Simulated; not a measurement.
**SnH2C (chair-type functionalised monolayer): band gap by G0W0 on PBE**

Wanted: the gap of SnH2C (chair-type functionalised monolayer) with a many-body correction, and the time that it takes.

Program: an electronic-structure code. Level of theory: PBE, then G0W0 on it, plane waves, PAW. Results are calculated unless marked as measured.

## Step 1: The starting structure

The cell holds 4 atoms: 1 C, 1 Sn and 2 H. Its edges and angles: a = 3.424 Å, b = 3.424 Å, c = 34.000 Å, α = 90.0°, β = 90.0°, γ = 120.0°. Vacuum lies along c.

The start is a generated structure, not a measured one. The Coulomb interaction is cut off across the vacuum.

## Step 2: Relaxing the structure

The structure is relaxed first.

This step: DFT, PBE, plane waves, PAW; PAW set soft_1.

Contents of input.yaml:

```yaml
crystal:
  lattice:
    - [3.4242377, 0.0, 0.0]
    - [-1.71211885, 2.9654768368, 0.0]
    - [0.0, 0.0, 34.0]
  atoms:
    - { symbol: C, position: [0.3333333333, 0.6666666667, 0.5196892157] }
    - { symbol: Sn, position: [0.6666666667, 0.3333333333, 0.4991313725] }
    - { symbol: H, position: [0.3333333333, 0.6666666667, 0.5502333334] }
    - { symbol: H, position: [0.6666666667, 0.3333333333, 0.4497666666] }
  periodic: [true, true, false]
kpoints:
  mp_grid: { grid: [9, 9, 1] }
hamiltonian:
  xc: pbe
  pseudopotentials: { kind: paw, paw: { folder: soft_1 } }
scf:
  occupations: { method: fermi_dirac, width: 0.02 }
relax:
  f_tol: 0.01
  max_steps: 100
  cell: {}
```

Launch:

```bash
> dft run input.yaml --threads 4 --pin off --max-ram 17510MiB --backend cpu --events-out ev --progress --plain --runs-dir out
```

Numbers of over 12 decimals in the logs are rounded to 6 here.

What it wrote:

```text
Engine: dft, aarch64-unknown-linux-gnu
Pseudopotentials: kind: paw
Pseudopotential: C, paw, valence charge 4, recommended cutoff 420 eV (normal), soft_1/C.paw
Pseudopotential: Sn, paw, valence charge 14, recommended cutoff 420 eV (normal), soft_1/Sn.paw
Pseudopotential: H, paw, valence charge 1, recommended cutoff 420 eV (normal), soft_1/H.paw
Functional definition: PBE
  parameter kappa = 0.804
  parameter beta = 0.066725
  exchange = pbe_x(kappa = kappa, mu = beta*pi^2/3)
  correlation = pbe_c(beta = beta)
Crystal: 4 atoms, lattice volume = 345.253 Å³
Basis set: ecut = 420 eV, 6737 PW (Γ), exchange–correlation on 48×48×480 points (8 copies of the dense FFT grid, shifted against one another)
Bands: 14, of which v1, the nominal top of the filled ones, is band 10 counted from 1 (9 counted from 0)
Symmetry: 6 space group operations
Space group: P3m1 (ITA 156), of the structure as read, at distance tolerance 7.0e-5 Å
k-points: 12 of 81 (time reversal used)
Non-local potential: C, projectors of the file, l = 0: 2, l = 1: 2, l = 2: 1
Non-local potential: Sn, projectors of the file, l = 0: 2, l = 1: 2, l = 2: 2, l = 3: 1
Non-local potential: H, projectors of the file, l = 0: 2, l = 1: 1
PAW form: soft (Blöchl's): semilocal exchange-correlation on the pseudo side does not see the compensation charge
PAW one-centre angular grid: C, 110 points (default); XC on 64 Gauss nodes
PAW one-centre angular grid: Sn, 590 points (default); XC on 64 Gauss nodes
PAW one-centre angular grid: H, 110 points (default); XC on 64 Gauss nodes
Initial density: superposition of atomic densities (neutral atoms: chi_scale 0, normalization atom)
Initial wavefunctions: pseudopotential atomic-orbital guess
Functional: x = pbe(κ = 0.804, μ = 0.219515), c = pbe(β = 0.066725)
SCF iter   1: F=—  HF=-6308.557455 eV  |F-HF|=—  |Δ(HF+E_count)|=         —  Δρ=4.65e-2  dr2=1.07e1  ethr=3.10e-3  ⟨swp⟩=13.3  Hψ=1717  notcnv=0
preconditioner: auto → Resta (q_TF=auto, 1.697 Å⁻¹)  ε∞=1.2  [insulator: Δε(μ)=4.676 eV  Ē_g=18.857 eV  σ=0.020 eV  W_gap=1.00  n_scr=18 (ndim 8)  ℏωp=8.9 eV  f_vac=0.804  D(μ)=0.00/eV (n_scr^D=0)  ε∞_Penn≈1.2  vacuum switching on, ρ_ref=2.6e-2 e/Å³]
SCF iter   2: F=—  HF=-6305.937657 eV  |F-HF|=—  |Δ(HF+E_count)|=    2.62e0  Δρ=2.27e-2  dr2=2.64e0  ethr=3.10e-3  ⟨swp⟩=6.2  Hψ=690  notcnv=0
SCF iter   3: F=—  HF=-6305.446772 eV  |F-HF|=—  |Δ(HF+E_count)|=   4.91e-1  Δρ=8.44e-3  dr2=4.48e-1  ethr=3.10e-3  ⟨swp⟩=5.0  Hψ=544  notcnv=0
SCF iter   4: F=—  HF=-6305.352861 eV  |F-HF|=—  |Δ(HF+E_count)|=   9.39e-2  Δρ=3.89e-3  dr2=4.53e-2  ethr=2.24e-3  ⟨swp⟩=4.2  Hψ=408  notcnv=0
SCF iter   5: F=—  HF=-6305.344725 eV  |F-HF|=—  |Δ(HF+E_count)|=   8.14e-3  Δρ=9.96e-4  dr2=2.88e-3  ethr=2.26e-4  ⟨swp⟩=5.6  Hψ=445  notcnv=0
SCF iter   6: F=—  HF=-6305.344683 eV  |F-HF|=—  |Δ(HF+E_count)|=   4.22e-5  Δρ=2.43e-4  dr2=1.04e-4  ethr=1.44e-5  ⟨swp⟩=4.6  Hψ=419  notcnv=0
SCF iter   7: F=—  HF=-6305.344749 eV  |F-HF|=—  |Δ(HF+E_count)|=   6.66e-5  Δρ=5.40e-5  dr2=6.94e-6  ethr=5.18e-7  ⟨swp⟩=2.8  Hψ=332  notcnv=0
SCF iter   8: F=—  HF=-6305.344743 eV  |F-HF|=—  |Δ(HF+E_count)|=   6.07e-6  Δρ=9.40e-6  dr2=3.56e-7  ethr=3.47e-8  ⟨swp⟩=3.3  Hψ=342  notcnv=0
SCF iter   9: F=-6305.344743 eV  HF=-6305.344743 eV  |F-HF|=1.49e-8  |Δ(HF+E_count)|=   9.84e-8  Δρ=2.98e-6  dr2=2.17e-8  ethr=5.00e-10  ⟨swp⟩=7.2  Hψ=800  notcnv=0
SCF 1 converged in 9 iterations: F = -6305.344743 eV  dr2 = 2.17e-8
  greatest PAW one-centre occupation: 0.991 electrons in one spin orbital (limit 2), on the Sn atom at site 1 (counted from 0), in its partial waves of l = 2
relax step   1: F+E_penalty+E_count = -6305.34474318 eV  Δ(F+E_penalty+E_count) = +0.000e0 eV  max|allowed force component| = 2.264e0 eV/Å  Δτ_max = 0.0000 Å  P = +6.792 N/m  Ω = 345.253 Å³  fix = [c, alpha, beta]  reactions: c +0.000 N/m  (9 SCF iters, dr2 threshold 1.00e-7 eV, accepted)
[... from here on, the SCF cycles and remarks between the steps are left out ...]
relax step   2: F+E_penalty+E_count = -6305.60554313 eV  Δ(F+E_penalty+E_count) = -2.608e-1 eV  max|allowed force component| = 7.042e-1 eV/Å  Δτ_max = 0.0508 Å  P = +1.580 N/m  Ω = 371.907 Å³  energy of the carried Pulay correction = -3.222e-3 eV  fix = [c, alpha, beta]  reactions: c +0.000 N/m  (7 SCF iters, dr2 threshold 4.00e-7 eV, accepted)
relax step   3: F+E_penalty+E_count = -6305.62756642 eV  Δ(F+E_penalty+E_count) = -2.202e-2 eV  max|allowed force component| = 7.455e-2 eV/Å  Δτ_max = 0.0124 Å  P = +0.185 N/m  Ω = 380.658 Å³  energy of the carried Pulay correction = -4.228e-3 eV  fix = [c, alpha, beta]  reactions: c +0.000 N/m  (6 SCF iters, dr2 threshold 4.00e-7 eV, accepted)
relax step   4: F+E_penalty+E_count = -6305.62774542 eV  Δ(F+E_penalty+E_count) = -1.790e-4 eV  max|allowed force component| = 4.372e-2 eV/Å  Δτ_max = 0.0044 Å  P = +0.016 N/m  Ω = 382.307 Å³  energy of the carried Pulay correction = -4.415e-3 eV  fix = [c, alpha, beta]  reactions: c +0.000 N/m  (5 SCF iters, dr2 threshold 3.47e-7 eV, accepted)
relax step   5: F+E_penalty+E_count = -6305.62785440 eV  Δ(F+E_penalty+E_count) = -1.090e-4 eV  max|allowed force component| = 7.656e-3 eV/Å  Δτ_max = 0.0033 Å  P = -0.020 N/m  Ω = 382.180 Å³  energy of the carried Pulay correction = -4.401e-3 eV  fix = [c, alpha, beta]  reactions: c -0.000 N/m  (5 SCF iters, dr2 threshold 1.19e-7 eV, accepted)
relax step   6: F+E_penalty+E_count = -6305.63471430 eV  Δ(F+E_penalty+E_count) = -6.860e-3 eV  max|allowed force component| = 9.706e-3 eV/Å  Δτ_max = 0.0000 Å  P = +0.063 N/m  Ω = 382.180 Å³  fix = [c, alpha, beta]  reactions: c +0.000 N/m  stress off target by 6.32e-2 N/m on what of the cell is left free  SCF on the basis re-selected at this cell (its energy is not comparable with the rows above)  (8 SCF iters)
relax step   7: F+E_penalty+E_count = -6305.63470808 eV  Δ(F+E_penalty+E_count) = +6.211e-6 eV  max|allowed force component| = 1.452e-3 eV/Å  Δτ_max = 0.0015 Å  P = +0.007 N/m  Ω = 382.712 Å³  energy of the carried Pulay correction = -5.865e-5 eV  fix = [c, alpha, beta]  reactions: c +0.000 N/m  (5 SCF iters, dr2 threshold 5.55e-9 eV, accepted)
relax step   8: F+E_penalty+E_count = -6305.63477085 eV  Δ(F+E_penalty+E_count) = -6.277e-5 eV  max|allowed force component| = 1.400e-3 eV/Å  Δτ_max = 0.0000 Å  P = +0.007 N/m  Ω = 382.712 Å³  fix = [c, alpha, beta]  reactions: c +0.000 N/m  stress off target by 6.98e-3 N/m on what of the cell is left free  SCF on the basis re-selected at this cell (its energy is not comparable with the rows above)  (6 SCF iters)
basis re-selected at this cell: Δ(F+E_penalty+E_count) = -6.277e-5 eV, ΔP = +0.000 N/m vs the last step (what re-selecting the basis moved, of the pressure what is left beyond the Pulay correction that the steps carried, after the strain that the cell walked since its last selection, with what the two solves' SCF thresholds leave and, on support functions, any second-order correction that the steps lacked; it is no m [...]
SCF converged after 6 iterations
Free energy (F): -6305.634771 eV
Harris-Foulkes:  -6305.634771 eV  (|F-HF|=1.41e-8)
Internal energy: -6305.634771 eV  (E = F + TS)
E sigma→0 (E₀):  -6305.634771 eV
Fermi energy:    -3.828411 eV
--- Per-component energies (eV) ---
  E_band       = -352.284088
  E_kinetic    = 280.285743
  E_local      = -25717.947402  (includes V_loc(G=0)·N_el)
  E_nonlocal   = 169.696655
  E_hartree    = 12705.231988
  E_xc         = -189.169350
  E_vxc        = -159.283680  (∫ρ·V_xc dr)
  E_paw        = -4472.461341  (= ΣΔE_a)
  E_vpaw       = -335.497983  (= ΣTr[D̂ρ^β])
  E_aug_tail   = -0.001697  (compensation charges beyond the density's cutoff)
  E_ewald      = 10918.730633
  E_smearing   = -0.000000  (= −TS)
  E_closure    = -0.000000  (closes the sum)
  Σ components = -6305.634771   (vs F -6305.634771, Δ=0.00e0)
--- Forces (eV/Å), atoms counted from 1 ---
  atom   1  C      0.00000000     0.00000000    -0.00140038
  atom   2  Sn     0.00000000    -0.00000000     0.00081770
  atom   3  H      0.00000000    -0.00000000     0.00111749
  atom   4  H     -0.00000000     0.00000000    -0.00053552
  max |Σ_I F_I| component: 6.95e-7 eV/Å
--- 2D stress c σ (N/m, compression-positive) ---
        0.006976      -0.000000       0.000000
       -0.000000       0.006976       0.000000
        0.000000       0.000000       0.000000
  P = ½ c Tr σ = 0.0070 N/m
--- Relaxed structure (6 steps of the walk, 6 accepted, 2 SCFs on fresh bases) ---
  F+E_penalty+E_count = -6305.63477085 eV   max|allowed force component| = 1.400e-3 eV/Å   (the final SCF, on the basis selected at the relaxed cell)
  cell:  # Å, volume = 382.7115 Å³
    - [3.605214, 1.339490415889169e-17, 0]
    - [-1.802607, 3.122207, 0]
    - [0, 0, 34.0]
  atoms:
    - { symbol: C, position: [0.333333, 0.666667, 0.519142] }
    - { symbol: Sn, position: [0.666667, 0.333333, 0.499553] }
    - { symbol: H, position: [0.333333, 0.666667, 0.551542] }
    - { symbol: H, position: [0.666667, 0.333333, 0.448584] }
```

Run time: 15 s. Hardware: 4 threads of Arm Neoverse V1, shared host; peak memory 0.57 GiB; 51 s of CPU time.

The steps of the relaxation:

| step | energy less that of the first step (eV) | largest force component (eV/Å) | volume (Å³) |
| --- | --- | --- | --- |
| 1 | 0.0000 | 2.2637 | 345.25 |
| 2 | -0.2608 | 0.7042 | 371.91 |
| 3 | -0.2828 | 0.0745 | 380.66 |
| 4 | -0.2830 | 0.0437 | 382.31 |
| 5 | -0.2831 | 0.0077 | 382.18 |
| 6* | -0.2900 | 0.0097 | 382.18 |
| 7 | -0.2900 | 0.0015 | 382.71 |
| 8* | -0.2900 | 0.0014 | 382.71 |

Relaxation steps marked * repeat the geometry before them on a plane-wave basis chosen anew for their cell, so energy and pressure can jump there.

Forces are held to the 6 operations that the run works with; a distortion that breaks them can't arise in this run.

| cell as run | before | after | change |
| --- | --- | --- | --- |
| a (Å) | 3.424 | 3.605 | +5.3 % |
| b (Å) | 3.424 | 3.605 | +5.3 % |

The atoms that moved most (Å, along periodic axes as changes of fractional coordinates times the final cell, across vacuum about the mean position):

| atom | dx | dy | dz | length |
| --- | --- | --- | --- | --- |
| H3 | 0.000 | 0.000 | 0.044 | 0.044 |
| H4 | 0.000 | 0.000 | -0.040 | 0.040 |
| C1 | 0.000 | 0.000 | -0.019 | 0.019 |
| Sn2 | 0.000 | 0.000 | 0.014 | 0.014 |

Final coordinates:

```cif
data_structure
_symmetry_space_group_name_H-M 'P 1'
_symmetry_Int_Tables_number 1
_cell_length_a 3.6052
_cell_length_b 3.6052
_cell_length_c 34.0000
_cell_angle_alpha 90.000
_cell_angle_beta 90.000
_cell_angle_gamma 120.000
_cell_volume 382.71
loop_
_atom_site_label
_atom_site_type_symbol
_atom_site_fract_x
_atom_site_fract_y
_atom_site_fract_z
_atom_site_occupancy
C1 C 0.33333 0.66667 0.51914 1
Sn2 Sn 0.66667 0.33333 0.49955 1
H3 H 0.33333 0.66667 0.55154 1
H4 H 0.66667 0.33333 0.44858 1
```

## Step 3: Bands along the symmetry lines

Levels along a band path and on the mesh show where this functional puts the band edges.

The cell differs from the one that the last finished run ended in (c 34.000 → 30.200 Å).

Contents of input.yaml:

```yaml
crystal:
  lattice:
    - [3.6052135561, 0.0, 0.0]
    - [-1.8026067781, 3.1222065257, 0.0]
    - [0.0, 0.0, 30.2]
  atoms:
    - { symbol: C, position: [0.3333333333, 0.6666666667, 0.5214790811] }
    - { symbol: Sn, position: [0.6666666667, 0.3333333333, 0.4994250545] }
    - { symbol: H, position: [0.3333333333, 0.6666666667, 0.5579564169] }
    - { symbol: H, position: [0.6666666667, 0.3333333333, 0.4420435831] }
  periodic: [true, true, false]
kpoints:
  mp_grid: { grid: [6, 6, 1] }
  band_path:
    path:
      - [0, 0, 0]
      - [0.5, 0, 0]
      - [0.3333333333333, 0.3333333333333, 0]
      - [0, 0, 0]
    npoints: 10
hamiltonian:
  xc: pbe
  pseudopotentials: { kind: paw, paw: { folder: soft_1 } }
scf:
  occupations: { method: fermi_dirac, width: 0.02 }
  n_extra_bands: 5
output:
  eigenvalues: true
  forces: true
  stress: true
  write_density: true
  write_potential: true
  elf: true
  volumetric_format: npy
```

What it wrote:

```text
[...]
Crystal: 4 atoms, lattice volume = 339.938 Å³
Basis set: ecut = 420 eV, 6557 PW (Γ), exchange–correlation on 50×50×432 points (8 copies of the dense FFT grid, shifted against one another)
Bands: 15, of which v1, the nominal top of the filled ones, is band 10 counted from 1 (9 counted from 0)
Symmetry: 6 space group operations
[...]
k-points: 7 of 36 (time reversal used)
[...]
SCF iter   1: F=—  HF=-6308.277735 eV  |F-HF|=—  |Δ(HF+E_count)|=         —  Δρ=4.23e-2  dr2=9.16e0  ethr=3.10e-3  ⟨swp⟩=12.3  Hψ=953  notcnv=0
[...]
SCF iter   9: F=-6305.628085 eV  HF=-6305.628085 eV  |F-HF|=2.15e-9  |Δ(HF+E_count)|=   1.39e-9  Δρ=2.56e-6  dr2=2.42e-8  ethr=5.00e-10  ⟨swp⟩=25.1  Hψ=1283  notcnv=0
SCF 1 converged in 9 iterations: F = -6305.628085 eV  dr2 = 2.42e-8
[...]
NSCF: frozen V_eff on 31 k-points
WARN: The output density's exchange-correlation potential varies sharply where the density is thin. Do not read a vacuum level from v_tot or v_xc, or from such a field of the output density. On a cell that repeats whose density bears no net charge and no dipole along the vacuum's axis use v_es (v_loc + v_h of the components); under efield.dipole_correction with no amplitude use v_es + v_field, which holds any externa [...]
SCF converged after 9 iterations
Free energy (F): -6305.628085 eV
[...]
Internal energy: -6305.628085 eV  (E = F + TS)
E sigma→0 (E₀):  -6305.628085 eV
Fermi energy:    -3.822341 eV
[...]
--- Forces (eV/Å), atoms counted from 1 ---
  atom   1  C      0.00000000     0.00000000    -0.00163767
  atom   2  Sn    -0.00000000    -0.00000000     0.00153635
  atom   3  H     -0.00000000    -0.00000000     0.00073157
  atom   4  H      0.00000000     0.00000000    -0.00067439
  max |Σ_I F_I| component: 4.41e-5 eV/Å
--- 2D stress c σ (N/m, compression-positive) ---
       -0.005236      -0.000000       0.000000
       -0.000000      -0.005236       0.000000
        0.000000       0.000000       0.000000
  P = ½ c Tr σ = -0.0052 N/m
--- Band table (eV; the first three rows and the last of 7) ---
  k-point 0: bands = [... 6 lower, -11.6384, -7.2255, -4.9086, -4.9086, -2.7499, -1.0765 (-1.0781°), -0.2755, -0.0971, ... 1 higher]
  k-point 1: bands = [... 6 lower, -11.4990, -7.2448, -6.5981, -5.3748, -1.6458 (-1.6458°), -0.6231 (-0.6246°), 0.0707, 0.1962, ... 1 higher]
  k-point 2: bands = [... 6 lower, -11.4217, -8.6963, -7.1566, -6.1307, -1.4753, 0.0181 (0.0181°), 0.3713 (0.3711°), 1.2948, ... 1 higher]
  k-point 6: bands = [... 6 lower, -11.6433, -8.8273, -8.5146, -7.1683, -0.0972, 0.8181, 1.0333, 1.7833, ... 1 higher]
  ° read free of the cell's end (the report's vacuum.weakly_bound_levels)
```

Run time: 4.1 s. Hardware: 4 threads; peak memory 0.53 GiB.

This step gave:

```yaml
filled_bands: 10
gap: 2.159 eV
valence_top_at: Γ
conduction_bottom_at: Γ
least_direct_gap: 2.159 eV
cell_height: 30.20 Å
thickness_between_outer_atoms: 3.501 Å
ionisation_potential_top_face: 4.208 eV
electron_affinity_top_face: 2.050 eV
```

Over mesh and path the gap is 2.159 eV, direct, at k = Γ. The program's warnings for this run: xc potential rough in thin density.

Electronic bands along the path, in eV, zero at the top of the highest nominally filled band:

| point | band 7 | band 8 | band 9 | band 10 | band 11 | band 12 | band 13 | band 14 |
| --- | --- | --- | --- | --- | --- | --- | --- | --- |
| Γ | -6.73 | -2.32 | 0.00 | 0.00 | 2.16 | 3.83 | 4.63 | 4.81 |
| halfway | -6.49 | -2.95 | -2.19 | -0.87 | 3.53 | 4.62 | 5.05 | 5.55 |
| M | -6.87 | -4.32 | -2.33 | -1.54 | 3.28 | 4.80 | 6.05 | 6.91 |
| halfway | -6.79 | -4.19 | -2.69 | -2.21 | 4.29 | 5.22 | 6.33 | 6.46 |
| K | -6.73 | -3.92 | -3.61 | -2.26 | 4.81 | 5.73 | 5.94 | 6.69 |
| halfway | -6.46 | -3.15 | -2.28 | -1.52 | 4.27 | 4.85 | 5.23 | 5.64 |
| Γ | -6.73 | -2.32 | 0.00 | 0.00 | 2.16 | 3.83 | 4.63 | 4.81 |

The electronic bands as a text plot (rows in eV, shown from -8.0 to 5.6 only):

```
    5.3 |     ++++++++++          +++        ++++++++++++++
    4.7 |+++++++  ++++++++++++++++  +++++++++++++++++++++  ++++++
    4.1 | ++++++++                ++                ++   +++++++
    3.6 |+      ++++++++++    ++++                    +++++     +
    3.0 |   ++++          ++++                             ++
    2.4 | ++                                                 +++
    1.9 |+                                                      +
    1.3 |
    0.8 |
    0.2 |***                                                 ****
   -0.4 | ********                                       *******
   -0.9 |   **    ****                                ***  **
   -1.5 |     **      **********                    **   **
   -2.1 |********************************************************
   -2.6 |       **              ****           *****  ***
   -3.2 |         **                ****   ****     **
   -3.8 |           ****              **************
   -4.3 |               **************
   -4.9 |
   -5.5 |
   -6.0 |
   -6.6 |*******************  ***********************************
   -7.2 |                   **
   -7.7 |
         Γ                   M           K                      Γ
```

Valence density in the ca plane at fractional y = 0.333, with atoms of Sn and H within 0.2 Å of it. It is the smooth field of the valence electrons, not physical close to the nuclei.

Ten steps, logarithmic in the rise over the least value, from '0' (0 e/Å³) to '9' (11 e/Å³), each cell a mean:
```
00000000000000001122444321000000000000000000
00000000000000123335787421000000000000000000
00000000000000135446998621000000000000000000
00000000000000124446898521000000000000000000
00000000000000012224665321000000000000000000
00000000000000000112233221000000000000000000
00000000000000000001122221000000000000000000
00000000000000000001122221000000000000000000
00000000000000000001223221000000000000000000
```
Columns run along c (16.0 Å, from fractional 0.25 to 0.78 of the cell), rows up along a (3.6 Å). Atoms in or near the plane, at fractional coordinates: Sn at (0.50, 0.67), H at (0.44, 0.67).

Electrostatic potential energy in the ca plane at fractional y = 0.333, with atoms of Sn and H within 0.2 Å of it. With pseudopotentials it is smooth inside the atoms' cores, unlike the true potential.

Ten even steps from '0' (-27 eV) to '9' (1 eV), each cell a mean:
```
99999999999999999975212689999999999999999999
99999999999999986750130168999999999999999999
99999999999999950230795048999999999999999999
99999999999999962440483058999999999999999999
99999999999999998862000378999999999999999999
99999999999999999987545789999999999999999999
99999999999999999998888889999999999999999999
99999999999999999998888889999999999999999999
99999999999999999988777889999999999999999999
```
Columns run along c (16.0 Å, from fractional 0.25 to 0.78 of the cell; values clipped at the 3rd and 97th percentile), rows up along a (3.6 Å). Atoms in or near the plane, at fractional coordinates: Sn at (0.50, 0.67), H at (0.44, 0.67).

[end of part 1 of 2]

[Paths, hosts, dates, memory and timing lines, banners, echoed tables and standing remarks are left out of the program output.]

[Logs are printed without paths, hosts, clocks, repeated set-up lines and the standing remarks that a program may print on its own settings, such as how far it seeks lower states.]

[Runs of the session that timed out or met a known fault of the program may be left out.]

[Cells called generated may have been cut or substituted from an entry of the Crystallography Open Database or the Materials Project.]

[Hosts, paths, dates, database ids (printed as entryN), source tags and the programs' standing remarks are cut or masked in the printed files.]
